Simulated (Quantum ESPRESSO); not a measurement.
# Tuning the work function of Al(100), part 3 of 10

Which overlayers raise and which lower the work function of Al(100), and does electronegativity predict it?

Quantum ESPRESSO 7.5; plane-wave DFT, PBE, GBRV ultrasoft pseudopotentials.

So far. Step 3 (SCF with pw.x, clean face): Inside the slab this potential holds the local part of the pseudopotentials, which can be repulsive at the nuclei; only its value in the vacuum has a meaning of its own. Step 4 (Projected density of states, clean face): The atomic orbitals miss 1.5 % of the occupied states; for empty states the projections can miss much more.

## (5) Relaxation with pw.x, Cu overlayer

System of this step: Al(100), 5 layers, one monolayer of Cu on hollow sites. The cell holds 6 atoms: 5 Al and 1 Cu. Its edges and angles: a = 2.864 Å, b = 2.864 Å, c = 27.100 Å, α = 90.0°, β = 90.0°, γ = 90.0°. It derives from Al. Vacuum lies along c.

Cu.relax.in

```
&control
  prefix = 'Cu.relax'
  outdir = './out'
  pseudo_dir = './pseudo'
  nstep = 40
  forc_conv_thr = 0.001
  calculation = 'relax'
/
&system
  ibrav = 0
  nat = 6
  ntyp = 2
  ecutwfc = 40
  ecutrho = 200
  occupations = 'smearing'
  smearing = 'mv'
  degauss = 0.02
/
&electrons
  conv_thr = 1e-07
  mixing_beta = 0.4
  electron_maxstep = 120
  mixing_mode = 'local-TF'
/
&ions
/
ATOMIC_SPECIES
  Al  26.9815  al_pbe_v1.uspp.F.UPF
  Cu  63.5460  cu_pbe_v1.2.uspp.F.UPF
CELL_PARAMETERS angstrom
  2.86378246380552 0.00000000000000 0.00000000000000
  0.00000000000000 2.86378246380552 0.00000000000000
  0.00000000000000 0.00000000000000 27.10000000000000
ATOMIC_POSITIONS crystal
  Al  0.000000000000 0.000000000000 0.306273062731 0 0 0
  Al  0.500000000000 0.500000000000 0.380996309963 0 0 0
  Al  0.000000000000 0.000000000000 0.455719557196 0 0 0
  Al  0.500000000000 0.500000000000 0.530442804428
  Al  0.000000000000 0.000000000000 0.605166051661
  Cu  0.500000000000 0.500000000000 0.661131577525
K_POINTS automatic
  8 8 1 0 0 0
```

Launch:

```sh
> OMP_NUM_THREADS=1 mpirun -n 4 pw.x -nk 4 -in Cu.relax.in > Cu.relax.out
```

Output:

```text
[banner, memory and clock lines left out]
Program PWSCF v.7.5 starts
[...]
Message from routine setup:
[...]
number of electrons       =        34.00
     number of Kohn-Sham states=           21
     kinetic-energy cutoff     =      40.0000  Ry
     charge density cutoff     =     200.0000  Ry
[...]
number of k points=    15  Marzari-Vanderbilt smearing, width (Ry)=  0.0200
[...]
Dense  grid:    71623 G-vectors     FFT dimensions: (  25,  25, 240)
[...]
negative rho (up, down):  2.351E-04 0.000E+00
     Starting wfcs are   33 randomized atomic wfcs
[...]
negative rho (up, down):  9.762E-02 0.000E+00
[...]
estimated scf accuracy    <     315.47948079 Ry
[...]
negative rho (up, down):  3.869E-01 0.000E+00
[...]
estimated scf accuracy    <     226.09807197 Ry
[...]
negative rho (up, down):  2.253E-01 0.000E+00
[...]
estimated scf accuracy    <      16.76890608 Ry
[...]
negative rho (up, down):  1.363E-01 0.000E+00
[...]
estimated scf accuracy    <       2.93479185 Ry
[...]
negative rho (up, down):  1.226E-01 0.000E+00
[...]
estimated scf accuracy    <       8.11491582 Ry
[...]
negative rho (up, down):  1.186E-01 0.000E+00
[...]
estimated scf accuracy    <       0.32825691 Ry
[...]
negative rho (up, down):  6.915E-02 0.000E+00
[...]
estimated scf accuracy    <       0.45205706 Ry
[...]
negative rho (up, down):  3.720E-02 0.000E+00
[...]
estimated scf accuracy    <       0.48527930 Ry
[...]
negative rho (up, down):  2.347E-02 0.000E+00
[...]
estimated scf accuracy    <       0.20701943 Ry
[...]
negative rho (up, down):  6.096E-03 0.000E+00
[...]
estimated scf accuracy    <       0.16684086 Ry
[...]
negative rho (up, down):  1.876E-04 0.000E+00
[...]
estimated scf accuracy    <       0.06550718 Ry
[...]
negative rho (up, down):  7.035E-05 0.000E+00
[...]
estimated scf accuracy    <       0.02590115 Ry
[...]
negative rho (up, down):  8.351E-03 0.000E+00
[...]
estimated scf accuracy    <       0.00445786 Ry
[...]
negative rho (up, down):  7.619E-03 0.000E+00
[...]
estimated scf accuracy    <       0.00495566 Ry
[...]
negative rho (up, down):  9.850E-03 0.000E+00
[...]
estimated scf accuracy    <       0.00214633 Ry
[...]
negative rho (up, down):  9.397E-03 0.000E+00
[...]
estimated scf accuracy    <       0.00179931 Ry
[...]
negative rho (up, down):  3.663E-03 0.000E+00
[...]
estimated scf accuracy    <       0.00030238 Ry
[...]
negative rho (up, down):  1.529E-03 0.000E+00
[...]
estimated scf accuracy    <       0.00063338 Ry
[...]
negative rho (up, down):  8.039E-04 0.000E+00
[...]
estimated scf accuracy    <       0.00005378 Ry
[...]
negative rho (up, down):  5.112E-04 0.000E+00
[...]
estimated scf accuracy    <       0.00001014 Ry
[...]
negative rho (up, down):  2.604E-04 0.000E+00
[...]
estimated scf accuracy    <       0.00000395 Ry
[...]
negative rho (up, down):  2.567E-04 0.000E+00
[...]
estimated scf accuracy    <       0.00000133 Ry
[...]
negative rho (up, down):  2.406E-04 0.000E+00
[...]
estimated scf accuracy    <       0.00000027 Ry
[...]
negative rho (up, down):  2.500E-04 0.000E+00
[...]
estimated scf accuracy    <       0.00000024 Ry
[...]
negative rho (up, down):  2.373E-04 0.000E+00
[...]
the Fermi energy is     1.3137 ev
!    total energy              =    -437.24170835 Ry
     estimated scf accuracy    <       0.00000009 Ry
     smearing contrib. (-TS)   =      -0.00131996 Ry
     internal energy E=F+TS    =    -437.24038839 Ry
[...]
one-electron contribution =   -2021.25216526 Ry
     hartree contribution      =    1015.46088846 Ry
     xc contribution           =     -60.09530396 Ry
     ewald contribution        =     628.64619237 Ry
     convergence has been achieved in  25 iterations
     negative rho (up, down):  2.373E-04 0.000E+00
[...]
Total force =     0.003205     Total SCF correction =     0.000936
[...]
negative rho (up, down):  2.376E-04 0.000E+00
[...]
negative rho (up, down):  2.449E-04 0.000E+00
[...]
estimated scf accuracy    <       0.00005765 Ry
[...]
negative rho (up, down):  2.697E-04 0.000E+00
[...]
estimated scf accuracy    <       0.00003158 Ry
[...]
negative rho (up, down):  2.694E-04 0.000E+00
[...]
estimated scf accuracy    <       0.00000102 Ry
[...]
negative rho (up, down):  2.673E-04 0.000E+00
[...]
estimated scf accuracy    <       0.00000053 Ry
[...]
negative rho (up, down):  2.676E-04 0.000E+00
[...]
estimated scf accuracy    <       0.00000051 Ry
[...]
negative rho (up, down):  2.379E-04 0.000E+00
[...]
the Fermi energy is     1.3161 ev
!    total energy              =    -437.24171776 Ry
     estimated scf accuracy    <       0.00000008 Ry
     smearing contrib. (-TS)   =      -0.00131038 Ry
     internal energy E=F+TS    =    -437.24040738 Ry
[...]
one-electron contribution =   -2021.05956616 Ry
     hartree contribution      =    1015.36205978 Ry
     xc contribution           =     -60.09508609 Ry
     ewald contribution        =     628.55218510 Ry
     convergence has been achieved in   6 iterations
     negative rho (up, down):  2.379E-04 0.000E+00
[...]
Total force =     0.002671     Total SCF correction =     0.002142
[...]
negative rho (up, down):  2.381E-04 0.000E+00
[...]
negative rho (up, down):  2.368E-04 0.000E+00
[...]
estimated scf accuracy    <       0.00000788 Ry
[...]
negative rho (up, down):  2.337E-04 0.000E+00
[...]
estimated scf accuracy    <       0.00000324 Ry
[...]
negative rho (up, down):  2.329E-04 0.000E+00
[...]
estimated scf accuracy    <       0.00000006 Ry
[...]
negative rho (up, down):  2.312E-04 0.000E+00
[...]
estimated scf accuracy    <       0.00000002 Ry
[...]
negative rho (up, down):  2.314E-04 0.000E+00
[...]
estimated scf accuracy    <       0.00000001 Ry
[...]
negative rho (up, down):  2.333E-04 0.000E+00
[...]
estimated scf accuracy    <          5.7E-09 Ry
[...]
negative rho (up, down):  2.334E-04 0.000E+00
[...]
estimated scf accuracy    <          6.5E-09 Ry
[...]
negative rho (up, down):  2.356E-04 0.000E+00
[...]
estimated scf accuracy    <          1.9E-09 Ry
[...]
negative rho (up, down):  2.379E-04 0.000E+00
[...]
the Fermi energy is     1.3140 ev
!    total energy              =    -437.24172556 Ry
[...]
convergence has been achieved in  12 iterations
     negative rho (up, down):  2.376E-04 0.000E+00
[...]
Total force =     0.001988     Total SCF correction =     0.000119
[...]
negative rho (up, down):  2.385E-04 0.000E+00
[...]
negative rho (up, down):  2.511E-04 0.000E+00
[...]
estimated scf accuracy    <       0.00013541 Ry
[...]
negative rho (up, down):  2.917E-04 0.000E+00
[...]
estimated scf accuracy    <       0.00006986 Ry
[...]
negative rho (up, down):  2.892E-04 0.000E+00
[...]
estimated scf accuracy    <       0.00000383 Ry
[...]
negative rho (up, down):  2.869E-04 0.000E+00
[...]
estimated scf accuracy    <       0.00000176 Ry
[...]
negative rho (up, down):  2.881E-04 0.000E+00
[...]
estimated scf accuracy    <       0.00000131 Ry
[...]
negative rho (up, down):  2.670E-04 0.000E+00
[...]
estimated scf accuracy    <       0.00000015 Ry
[...]
negative rho (up, down):  2.613E-04 0.000E+00
[...]
estimated scf accuracy    <       0.00000102 Ry
[...]
negative rho (up, down):  2.464E-04 0.000E+00
[...]
estimated scf accuracy    <       0.00000013 Ry
[...]
negative rho (up, down):  2.427E-04 0.000E+00
[...]
estimated scf accuracy    <       0.00000002 Ry
[...]
negative rho (up, down):  2.394E-04 0.000E+00
[...]
estimated scf accuracy    <          2.1E-09 Ry
[...]
negative rho (up, down):  2.369E-04 0.000E+00
[...]
estimated scf accuracy    <          1.6E-09 Ry
[...]
negative rho (up, down):  2.375E-04 0.000E+00
[...]
the Fermi energy is     1.3144 ev
!    total energy              =    -437.24176559 Ry
     estimated scf accuracy    <          1.7E-10 Ry
     smearing contrib. (-TS)   =      -0.00119192 Ry
     internal energy E=F+TS    =    -437.24057366 Ry
[...]
one-electron contribution =   -2019.20350576 Ry
     hartree contribution      =    1014.43095843 Ry
     xc contribution           =     -60.09290430 Ry
     ewald contribution        =     627.62487797 Ry
     convergence has been achieved in  12 iterations
     negative rho (up, down):  2.375E-04 0.000E+00
[...]
Total force =     0.002278     Total SCF correction =     0.000082
[...]
negative rho (up, down):  2.386E-04 0.000E+00
[...]
negative rho (up, down):  2.559E-04 0.000E+00
[...]
estimated scf accuracy    <       0.00023222 Ry
[...]
negative rho (up, down):  3.093E-04 0.000E+00
[...]
estimated scf accuracy    <       0.00011599 Ry
[...]
negative rho (up, down):  3.068E-04 0.000E+00
[...]
estimated scf accuracy    <       0.00000544 Ry
[...]
negative rho (up, down):  3.069E-04 0.000E+00
[...]
estimated scf accuracy    <       0.00000253 Ry
[...]
negative rho (up, down):  3.055E-04 0.000E+00
[...]
estimated scf accuracy    <       0.00000125 Ry
[...]
negative rho (up, down):  2.810E-04 0.000E+00
[...]
estimated scf accuracy    <       0.00000020 Ry
[...]
negative rho (up, down):  2.702E-04 0.000E+00
[...]
estimated scf accuracy    <       0.00000088 Ry
[...]
negative rho (up, down):  2.526E-04 0.000E+00
[...]
estimated scf accuracy    <       0.00000013 Ry
[...]
negative rho (up, down):  2.435E-04 0.000E+00
[...]
estimated scf accuracy    <       0.00000001 Ry
[...]
negative rho (up, down):  2.406E-04 0.000E+00
[...]
estimated scf accuracy    <       0.00000001 Ry
[...]
negative rho (up, down):  2.369E-04 0.000E+00
[...]
estimated scf accuracy    <          6.0E-09 Ry
[...]
negative rho (up, down):  2.368E-04 0.000E+00
[...]
estimated scf accuracy    <          1.8E-09 Ry
[...]
negative rho (up, down):  2.373E-04 0.000E+00
[...]
the Fermi energy is     1.3143 ev
!    total energy              =    -437.24177116 Ry
     estimated scf accuracy    <          5.5E-10 Ry
     smearing contrib. (-TS)   =      -0.00116783 Ry
     internal energy E=F+TS    =    -437.24060333 Ry
[...]
one-electron contribution =   -2018.65720908 Ry
     hartree contribution      =    1014.15774444 Ry
     xc contribution           =     -60.09223664 Ry
     ewald contribution        =     627.35109794 Ry
     convergence has been achieved in  13 iterations
     negative rho (up, down):  2.373E-04 0.000E+00
[...]
Total force =     0.002498     Total SCF correction =     0.000027
[...]
negative rho (up, down):  2.393E-04 0.000E+00
[...]
negative rho (up, down):  2.702E-04 0.000E+00
[...]
estimated scf accuracy    <       0.00064768 Ry
[...]
negative rho (up, down):  3.696E-04 0.000E+00
[...]
estimated scf accuracy    <       0.00031843 Ry
[...]
negative rho (up, down):  3.628E-04 0.000E+00
[...]
estimated scf accuracy    <       0.00001588 Ry
[...]
negative rho (up, down):  3.641E-04 0.000E+00
[...]
estimated scf accuracy    <       0.00000689 Ry
[...]
negative rho (up, down):  3.600E-04 0.000E+00
[...]
estimated scf accuracy    <       0.00000290 Ry
[...]
negative rho (up, down):  3.117E-04 0.000E+00
[...]
estimated scf accuracy    <       0.00000062 Ry
[...]
negative rho (up, down):  2.844E-04 0.000E+00
[...]
estimated scf accuracy    <       0.00000243 Ry
[...]
negative rho (up, down):  2.637E-04 0.000E+00
[...]
estimated scf accuracy    <       0.00000037 Ry
[...]
negative rho (up, down):  2.457E-04 0.000E+00
[...]
estimated scf accuracy    <       0.00000004 Ry
[...]
negative rho (up, down):  2.414E-04 0.000E+00
[...]
estimated scf accuracy    <          8.5E-09 Ry
[...]
negative rho (up, down):  2.369E-04 0.000E+00
[...]
estimated scf accuracy    <       0.00000001 Ry
[...]
negative rho (up, down):  2.360E-04 0.000E+00
[...]
estimated scf accuracy    <       0.00000001 Ry
[...]
negative rho (up, down):  2.368E-04 0.000E+00
[...]
estimated scf accuracy    <          3.7E-09 Ry
[...]
negative rho (up, down):  2.369E-04 0.000E+00
[...]
the Fermi energy is     1.3140 ev
!    total energy              =    -437.24178104 Ry
     estimated scf accuracy    <          9.0E-11 Ry
     smearing contrib. (-TS)   =      -0.00113083 Ry
     internal energy E=F+TS    =    -437.24065021 Ry
[...]
one-electron contribution =   -2017.75033265 Ry
     hartree contribution      =    1013.70396471 Ry
     xc contribution           =     -60.09102681 Ry
     ewald contribution        =     626.89674454 Ry
     convergence has been achieved in  14 iterations
     negative rho (up, down):  2.369E-04 0.000E+00
[...]
Total force =     0.002668     Total SCF correction =     0.000070
[...]
negative rho (up, down):  2.402E-04 0.000E+00
[...]
negative rho (up, down):  2.940E-04 0.000E+00
[...]
estimated scf accuracy    <       0.00175646 Ry
[...]
negative rho (up, down):  4.799E-04 0.000E+00
[...]
estimated scf accuracy    <       0.00082139 Ry
[...]
negative rho (up, down):  4.885E-04 0.000E+00
[...]
estimated scf accuracy    <       0.00003850 Ry
[...]
negative rho (up, down):  4.925E-04 0.000E+00
[...]
estimated scf accuracy    <       0.00001901 Ry
[...]
negative rho (up, down):  4.756E-04 0.000E+00
[...]
estimated scf accuracy    <       0.00000595 Ry
[...]
negative rho (up, down):  3.528E-04 0.000E+00
[...]
estimated scf accuracy    <       0.00000158 Ry
[...]
negative rho (up, down):  3.267E-04 0.000E+00
[...]
estimated scf accuracy    <       0.00000616 Ry
[...]
negative rho (up, down):  2.835E-04 0.000E+00
[...]
estimated scf accuracy    <       0.00000175 Ry
[...]
negative rho (up, down):  2.548E-04 0.000E+00
[...]
estimated scf accuracy    <       0.00000009 Ry
[...]
negative rho (up, down):  2.395E-04 0.000E+00
[...]
estimated scf accuracy    <       0.00000006 Ry
[...]
negative rho (up, down):  2.358E-04 0.000E+00
[...]
estimated scf accuracy    <       0.00000004 Ry
[...]
negative rho (up, down):  2.358E-04 0.000E+00
[...]
```

Run time: 4.7 min. Hardware: 4 MPI ranks of Arm Neoverse V1, shared host; peak memory 0.62 GiB.

Relaxation path:

| step | energy less that of the first step (eV) | largest force (eV/Å) |
| --- | --- | --- |
| 1 | 0.0000 | 0.0582 |
| 2 | -0.0001 | 0.0594 |
| 3 | -0.0002 | 0.0474 |
| 4 | -0.0004 | 0.0377 |
| 5 | -0.0005 | 0.0397 |
| 6 | -0.0007 | 0.0414 |
| 7 | -0.0007 | 0.0451 |
| 8 | -0.0008 | 0.0481 |
| 9 | -0.0009 | 0.0496 |
| 10 | -0.0010 | 0.0491 |
| 11 | -0.0012 | 0.0443 |
| 12 | -0.0015 | 0.0425 |
| 13 | -0.0018 | 0.0376 |
| 14 | -0.0019 | 0.0282 |
| 15 | -0.0019 | 0.0168 |

The atoms that moved most (Å):

| atom | dx | dy | dz | length |
| --- | --- | --- | --- | --- |
| Al5 | 0.000 | 0.000 | 0.054 | 0.054 |
| Cu6 | 0.000 | 0.000 | 0.053 | 0.053 |
| Al4 | 0.000 | 0.000 | 0.014 | 0.014 |

 On the free atoms the largest force ends at 0.017 eV/Å.

This step gave:

| Item | Value |
| --- | --- |
| free energy | -5948.9784 eV |
| Fermi energy | 1.311 eV |

(Part 3 of 10 ends here.)

[Logs are printed without paths, hosts, clocks, repeated set-up lines and the standing remarks that a program may print on its own settings, such as how far it seeks lower states.]

[Hosts, paths, dates, database ids (printed as entryN), source tags and the programs' standing remarks are cut or masked in the printed files.]

[Maps of the electrostatic potential energy from the unnamed code leave out the sawtooth potential of an applied field or a dipole correction, so their vacuum need not be flat; planar profiles and work functions include it.]
